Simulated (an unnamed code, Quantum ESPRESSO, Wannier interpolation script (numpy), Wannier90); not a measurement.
# Do two codes agree on the Hall response of free-standing triangular Fe monolayer, spacing 2.394 A?, part 2 of 2

Aim: run one cell of free-standing triangular Fe monolayer, spacing 2.394 A through two programs and see how far the Hall conductivities agree.

unnamed code, and Quantum ESPRESSO with Wannier90; PBE, plane waves, spinors with spin–orbit coupling; Wannier interpolation.

So far. Step 4 (Berry-phase sums): On the meshes from coarse to fine the spin Hall component z:xy at 300 K reads -0.028, 0.004 and 0.003 (hbar/e) e²/h. The value is small, and the last step changes it by about 0.001. Step 5 (Self-consistent run, Quantum ESPRESSO): The run ends ferromagnetic, in the typed pattern.

## 7. Overlaps, projections and spin matrices

Level of this step: PBE plane-wave DFT on spinors with spin-orbit coupling, PseudoDojo norm-conserving fully relativistic potentials; Wannier functions (Quantum ESPRESSO).

Overlaps between neighbouring points give spreads and the position operator; the spin matrices serve the spin current.

File pw2wan.in:

```
&inputpp
  outdir = './tmp', prefix = 'w', seedname = 'w'
  write_mmn = .true., write_amn = .true., write_spn = .true., spn_formatted = .true.
/
```

The run is started by

```sh
OMP_NUM_THREADS=1 mpirun -n 2 pw2wannier90.x -in pw2wan.in > pw2wannier90.out
```

The log of the run:

```text
[excerpt: banner, timings and solver notes left out]
[banner, memory and clock lines left out]
     Reading nscf_save data
     ./tmp/w.save/
     IMPORTANT: XC functional enforced from input :
     Exchange-correlation= PBE
                           (   1   4   3   4   0   0   0)
     Any further DFT definition will be discarded
     Please, verify this is what you really want
     Reading collected, re-writing distributed wavefunctions
      Spin CASE ( non-collinear )
  Wannier mode is: standalone
  -----------------
  *** Reading nnkp
  -----------------
[...]
0.000000    0.000000    2.923977  1  1  1    1.000000
[... cut ...]
  *** Compute  A projections
  Number of local k points =       49
  AMN calculated
  ---------------
  *** Compute  M
  ---------------
  Number of local k points =       49
  MMN calculated
  ------------------
  *** Compute  Spin
  ------------------
  Number of local k points =       49
  SPIN calculated
  *** Orbital terms are not computed
  *** SHC terms are not computed
  ----------------
  *** Write bands
  ----------------
  *** Plot info is not printed
  *** Parity info is not printed
  ------------
  *** Stop pp
  ------------
     Internal routines:
     Internal routines:
```

## 8. Wannier90

Wannier90 first disentangles the subspace, then fixes the gauge.

File w.win:

```
num_wann = 18
num_bands = 81
exclude_bands = 1-8
dis_win_max = 34.34
dis_froz_max = 2.1
dis_num_iter = 200
dis_conv_tol = 1e-7
dis_mix_ratio = 0.8
num_iter = 200
conv_tol = 1e-6
conv_window = 4
num_print_cycles = 50
guiding_centres = true
spinors = true
spn_formatted = true
write_u_matrices = true
begin projections
f=0.000000,0.000000,0.500000:s;p;d
end projections
begin unit_cell_cart
ang
 2.39400000 0.00000000 0.00000000
 -1.19700000 2.07326500 0.00000000
 0.00000000 0.00000000 14.00000000
end unit_cell_cart
begin atoms_frac
Fe 0.00000000 0.00000000 0.50000000
end atoms_frac
mp_grid = 7 7 1
begin kpoints
 0.0000000000 0.0000000000 0.0000000000
 0.0000000000 0.1428571429 0.0000000000
 0.0000000000 0.2857142857 0.0000000000
 ... (the rest of the uniform mesh)
end kpoints
```

The run is started by

```sh
OMP_NUM_THREADS=1 mpirun -n 2 wannier90.x w > wannier90.out
```

The log of the run:

```text
[excerpt: banners, tables of k-points and intermediate centres left out]
                                    SYSTEM
                                    ------
                              Lattice Vectors (Ang)
                    a_1     2.394000   0.000000   0.000000
                    a_2    -1.197000   2.073265   0.000000
                    a_3     0.000000   0.000000  14.000000
                   Unit Cell Volume:      69.48755  (Ang^3)
                        Reciprocal-Space Vectors (Ang^-1)
                    b_1     2.624555   1.515288  -0.000000
[...]
 All done: wannier90 exiting
```

This step gave:

- gauge-invariant spread: 13.38 Å²
- diagonal spread: 0.07276 Å²
- off-diagonal spread: 4.444 Å²
- total spread: 17.90 Å²

Interpolated by postw90 (geninterp) along a path through the zone, the model misses the run's bands near the Fermi energy by 29 meV r.m.s. (234 meV at most).

## 9. Sums over the zone

The same sums are made on Wannier90's model.

A script takes Wannier90's subspace and gauge as they are, with no iterations of its own, and reads the exact spin matrices. Pairs of states closer than 0.02 eV are damped in the spin and orbital sums (the key broadening serves the optics alone). Meshes are rounded to multiples of the Wannier mesh, and the results are averaged over the point group, which imposes its zeros and equalities. The key l_leaves_out drops the listed p shells from the orbital operator. The cell holds 14.0 Å along the normal, vacuum included. Logs give S/cm of that cell; tables and results give the sheet's conductance, and components with a current or field along the normal have no meaning. The axis is that of the majority spin, which the programs print as a positive magnetization.

File berry.in:

```
seed = w
model = wannier90
reduce_mesh = true
fermi_energy = -0.90059
temperature = 300
threads = 2
electrons = 8
moments = 0.000 0.000 2.567
meshes = 77 77 1  168 168 1  252 252 1
outer_window = -7.27 34.34
frozen_window = -7.27 2.1
l_leaves_out = 2  # p shells of the metals
broadening = 0.1
plane = -0.5 -0.5 -0.0  1 0 0  0 1 0
plane_points = 61
node_window = 0.2
node_mesh = 14
```

The run is started by

```sh
python berry.py berry.in
```

The log of the run:

```text
Wannier interpolation of Berry-phase quantities

 bands 81, functions 18, k-points 49 (7 7 1), neighbours 8
 states in the outer window: 54 to 80; frozen: 10 to 14
 subspace: Omega_I = 13.3828 A^2 [...]; least singular value of the projections 1.78e-01; [...]; share on the trial orbitals 0.9751
 total spread 17.8992 A^2
   n      centre (A)                     spread (A^2)
   1   -0.3525   -0.3124    6.5602     1.2672
   2   -0.0236    0.0033    6.1363     1.2060
   3   -0.3336   -0.1807    7.6551     1.2011
   4    0.0271    0.0001    7.8503     1.2055
   5    0.4030   -0.1325    6.4878     1.2152
   6   -0.6375   -0.0235    7.0596     1.4702
[...]
sums are averaged over 24 operations of the point group (12 with time reversal)
 Fermi level of the model for 8 electrons at 300 K: -0.8715 eV (+29 meV from the typed one)
 model ready after 2 s

 anomalous Hall conductivity at the Fermi level (S/cm)
   mesh            T = 0: yz          zx          xy    |  T: yz          zx          xy       seconds   points summed
   77   77    1          0.0         0.0      -224.7  |         0.0         0.0      -236.9       1.9      5929
  168  168    1          0.0         0.0      -195.9  |         0.0         0.0      -213.1       1.0      2989
  252  252    1          0.0         0.0      -186.4  |         0.0         0.0      -212.6       2.0      6223
 mesh 77 77 1: spin Hall z:xy x:yz y:zx     -16.6      -4.7      -0.1; orbital     618.3    -388.5     -47.1; Nernst   0.000   0.000  -0.109
 mesh 168 168 1: spin Hall z:xy x:yz y:zx     -27.6      -4.7       0.0; orbital     617.8    -389.3     -46.3; Nernst   0.000   0.000  -0.080
 mesh 252 252 1: spin Hall z:xy x:yz y:zx     -27.7      -4.7       0.0; orbital     617.8    -389.3     -46.3; Nernst   0.000   0.000  -0.065
 largest part removed by the averaging on the shifted mesh 77 77 1 (noise of model and mesh): ahc 0, shc 3, ohc 55

 at the Fermi level, T = 300 K: states below 8.000, density of states 1.332 /eV a cell
 anomalous Nernst conductivity yz zx xy (A/(m K)):     0.000     0.000    -0.065
 plasma energies xx yy zz (eV):    4.387    4.387    0.000
 spin moment of the model (muB):    0.000    0.000    2.665
 orbital moment about the atoms (muB):   0.0000   0.0000   0.0807
 spin Hall conductivity ((hbar/e) S/cm); rows current, columns field
   x         0.0        0.0        0.0
             0.0        0.0       -4.7
             0.0        0.0        0.0
   y         0.0        0.0        4.7
             0.0        0.0        0.0
             0.0        0.0        0.0
   z         0.0      -27.7        0.0
            27.7        0.0        0.0
             0.0        0.0        0.0
 orbital (atom-centred) Hall conductivity ((hbar/e) S/cm); rows current, columns field
   x         0.0        0.0        0.0
             0.0        0.0     -389.3
             0.0       46.3        0.0
   y         0.0        0.0      389.3
             0.0        0.0        0.0
           -46.3        0.0        0.0
   z         0.0      617.8        0.0
          -617.8        0.0        0.0
             0.0        0.0        0.0
[...]
curvature map on 61 x 61 points: largest |Omega| x y z (A^2)        0.1        0.0      230.1

 touching points of neighbouring bands within 0.2 eV: 0 found (0 s; the search isn't exhaustive)
    k (fractional)              lower band  E-EF (eV)  Chern number

 done after 8 s
```

It took 8.4 s on 2 threads; peak memory 0.24 GiB.

Counting electrons on the dense mesh moves the Fermi energy by +29 meV from the typed one; the mesh and smearing of the self-consistent run and the miss of the model all enter. All sums of the script use the moved value.

The model follows the run's bands within 1.5 eV of the Fermi energy to 29 meV r.m.s. and 234 meV at worst, inside the 50 and 400 meV that were set as limits.

On the meshes from coarse to fine the Hall conductance at 300 K reads -0.856, -0.770 and -0.768 e²/h. The last step changes it by under 1 %.

On the meshes from coarse to fine the spin Hall component z:xy at 300 K reads -0.060, -0.100 and -0.100 (hbar/e) e²/h. The value is small.

## 10. Side by side

Potentials: norm-conserving in the unnamed code, norm-conserving in Quantum ESPRESSO (the same PseudoDojo files). Cutoffs 980 and 1047.6 eV, self-consistent meshes 10×10×1 and 10×10×1, smearing 0.05 and 0.136 eV.

```
                                              quantity  unnamed  Quantum ESPRESSO
                          Hall conductivity, xy (e²/h)   -0.737            -0.768
                spin Hall conductivity ((hbar/e) e²/h)    0.003              -0.1
miss along the path near the Fermi energy, r.m.s. (eV)  0.04384            0.0288
```

The runs together. The anomalous Hall conductivity by shift of the Fermi energy, zero at the neutral filling:

```
shift of the Fermi energy (eV)  unnamed (e²/h)  Quantum ESPRESSO (e²/h)
                         -1.50         -0.334                   -0.294
                         -1.35          -1.65                   -0.821
                         -1.20          -1.34                    -1.04
                         -1.05         -0.752                   -0.412
                         -0.95         -0.989                   -0.951
                         -0.80          0.098                   -0.166
                         -0.65          0.003                   -0.365
                         -0.50         -0.386                   -0.514
                         -0.35          -1.19                    -1.16
                         -0.20          -1.74                    -1.84
                         -0.05         -0.946                   -0.904
                          0.00         -0.737                   -0.768
                          0.05         -0.736                   -0.883
                          0.20         -0.029                    -1.23
                          0.35          0.134                   -0.994
                          0.50         -0.305                   -0.335
                          0.65         -0.261                   -0.222
                          0.80         -0.146                   -0.162
                          0.95         -0.106                   -0.141
                          1.05         -0.104                   -0.133
                          1.20           -0.3                    -0.33
                          1.35         -0.682                    -0.43
                          1.50          -1.24                   -0.196
```

## 11. A check by hand

The log gives -212.6 S/cm for a cell 14.00 Å high. A sheet's conductance is that value times the height: -212.6 S/cm × 14.00×10⁻⁸ cm = -2.977×10⁻⁵ S. One quantum is e²/h = 3.874×10⁻⁵ S, so the sheet carries -0.768 e²/h, whatever the vacuum.

## 12. Outcome

* Hall conductivity, xy, the unnamed code: -0.737 e²/h
* Hall conductivity, xy, Quantum ESPRESSO: -0.768 e²/h
* spin Hall conductivity, the unnamed code: 0.003 (hbar/e) e²/h
* spin Hall conductivity, Quantum ESPRESSO: -0.1 (hbar/e) e²/h

**Reading.** The Hall conductivities, -0.737 and -0.768, differ by 4.0 % of the larger. The spin Hall conductivities, 0.003 and -0.1, differ by 103 % of the larger, more than the last mesh step of either sum. The cause can lie in the models or in the self-consistent states themselves; these runs don't tell which. In doubt for the unnamed code: the Hall value (a trial orbital is missing at some k-point) and the spin Hall value (its sign changes between the meshes; on a common mesh the model from a second program gives -0.1 against 0.00289 for one component; a trial orbital is missing at some k-point). A shift of the Fermi energy by ±0.1 eV moves the largest component of the unnamed-code model between -1.34 and -0.583 e²/h, so doping, disorder or another functional can change it much. In doubt for Quantum ESPRESSO: the spin Hall value (on a common mesh the model from a second program gives 0.00289 against -0.1 for one component). Over the scan the two curves (xy) lie furthest apart at a shift of 0.25 eV (0.152 against -1.12), which is 64 % of the larger curve's peak. Both models are summed by one script on like meshes, so this tests the states and the Wannier functions, not the sum. The spin operators differ too: projected for the unnamed code, exact for Quantum ESPRESSO. The self-consistent runs give net moments of 2.61 and 2.61 μB a cell. In the results only the spin Hall component with the spin along the moments is given; where spin–orbit splittings are small, it also hangs on the damping of close pairs (0.02 eV here). Only the intrinsic part is computed; wherever there are carriers, scattering adds side-jump and skew parts of either sign. The typed magnetic state was kept; it was not shown to be the lowest, and a real sample may order otherwise. The atoms were not relaxed.

[Logs and program files are shortened in this print: banners, set-up blocks, solver, clock and traceback lines can be left out without a mark of their own.]

[Logs are printed without paths, hosts, clocks, repeated set-up lines and the standing remarks that a program may print on its own settings, such as how far it seeks lower states.]

[Hosts, paths, dates, database ids (printed as entryN), source tags and the programs' standing remarks are cut or masked in the printed files.]

[Where a cell is said to come from a database of computed structures, the database is the Materials Project.]

[Lattice constants of own cells that a recipe calls measured were typed without a cited source.]

[This study's Quantum ESPRESSO runs used version 7.5.]
